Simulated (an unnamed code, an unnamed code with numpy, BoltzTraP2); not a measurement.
# LaCuTe2 (invented, CuAu-ordered zincblende type): electron mobility, acoustic against temperature, fitted and tested on a withheld row

System: LaCuTe2 (invented, CuAu-ordered zincblende type), 1 Cu, 1 La and 2 Te in the cell, space group P-4m2. Cell as run: a = 4.602, b = 4.602, c = 6.540 Å, angles 90.0, 90.0, 90.0°, 4 atoms. From the study “LaCuTe2 (invented, CuAu-ordered zincblende type): polar coupling, polarons and model mobilities”.

Method: DFT PBEsol, scalar-relativistic, plane waves, PAW (unnamed code). Settings shared by all rows: cutoff 420 eV. The relaxation-time mobilities include in-scattering, computed again from the inputs after a first pass without it. The continuum model cannot tell whether a carrier traps itself on a few atoms, as holes do in many halides and oxides. Two models stand side by side: the polaron model dresses the carrier and counts polar modes alone, while the relaxation-time model keeps the bare mass and adds acoustic and impurity scattering, so their mobilities need not agree. Hellwarth's formula also reads low where kT is well under the phonon energy, by about 3kT/2ħω. These are closed-form models on parabolic, isotropic bands, good for trends.

Models at n = N_ionised = 1e16 cm^-3; no intervalley or optical deformation scattering.

Computed values, one withheld:

```csv
temperature (K),"electron mobility, acoustic (cm²/Vs)"
100,39900
150,21700
200,14100
300,7690
400,5000
500,3570
700,?
```

**Question.** What electron mobility, acoustic should the row at temperature = 700 K hold? Fit a suitable law to the other rows.

**Law.** Phonon-limited mobilities often follow a power of the temperature over a limited range, a straight line of ln μ against ln T. Only rows from 200 K up are used. In symbols, ln μ = c0 + c1 ln T, with electron mobility, acoustic in cm²/Vs.

**Fit.** Least squares on 4 rows: the means are 5.80205 for ln T and 8.79978 for ln μ; the sums about the means are Sxx = 0.469506 and Sxy = -0.703522. So c1 = Sxy/Sxx = -1.4984 and c0 = 8.79978 − c1 × 5.80205 = 17.494.

```csv
temperature (K),ln T,ln μ,computed,fit,computed − fit
200,5.2983,9.5539,14100,14115.5,-15.5
300,5.7038,8.9477,7690,7688.1,1.9
400,5.9915,8.5172,5000,4995.7,4.3
500,6.2146,8.1803,3570,3576.2,-6.2
```

The exponent is c1 = -1.5, so μ goes as T^-1.5 over this range. This recovers the T^(−3/2) law that the deformation-potential formula has built in.

**Prediction.** At temperature = 700 K, ln T = 6.5511, the fit gives ln μ = 7.6778, so the law predicts 2159.9 cm²/Vs. The computed value is 2160 cm²/Vs, within one unit of its last digit of the prediction. The row lies beyond the fitted rows, so this is an extrapolation.

Wall times in the study that this comes from, which may hold more runs than are used here (PBEsol, LaCuTe2, 4 atoms), all on 2 threads of Intel Xeon 6975P-C (Granite Rapids), shared host:

| program | run | k-mesh | cutoff | dense mesh | runs | wall time |
| --- | --- | --- | --- | --- | --- | --- |
| unnamed code | SCF | 4×4×4 | 420 eV | – | 1 | 3 s |
| unnamed code | cell relaxation | 4×4×4 | 420 eV | – | 1 | 21 s |
| unnamed code | cell relaxation | 8×8×6 | 420 eV | – | 2 | 17 to 49 s each |
| unnamed code | SCF, dense-mesh levels and bands, from a saved state | 8×8×6 | 420 eV | 12×12×10 | 1 | 23 s |
| unnamed code | SCF and states at listed k-points, from a saved state | 8×8×6 | 420 eV | – | 3 | 7.2 to 27 s each |
| BoltzTraP2 | BoltzTraP2 interpolation and integration | – | – | 12×12×10 | 1 | 3.6 s |
| unnamed code | relaxation of atoms and states at listed k-points | 6×6×4 | 420 eV | – | 6 | 14 to 24 s each |
| unnamed code | SCF | 6×6×4 | 420 eV | – | 1 | 6.4 s |
| unnamed code | DFPT phonons | 8×8×6 | 420 eV | – | 1 | 6.4 min |

[Launcher and loader lines and one remark on files are left out of these logs.]

[Logs are printed without paths, hosts, clocks, repeated set-up lines and the standing remarks that a program may print on its own settings, such as how far it seeks lower states.]

[Hosts, paths, dates, database ids (printed as entryN), source tags and the programs' standing remarks are cut or masked in the printed files.]
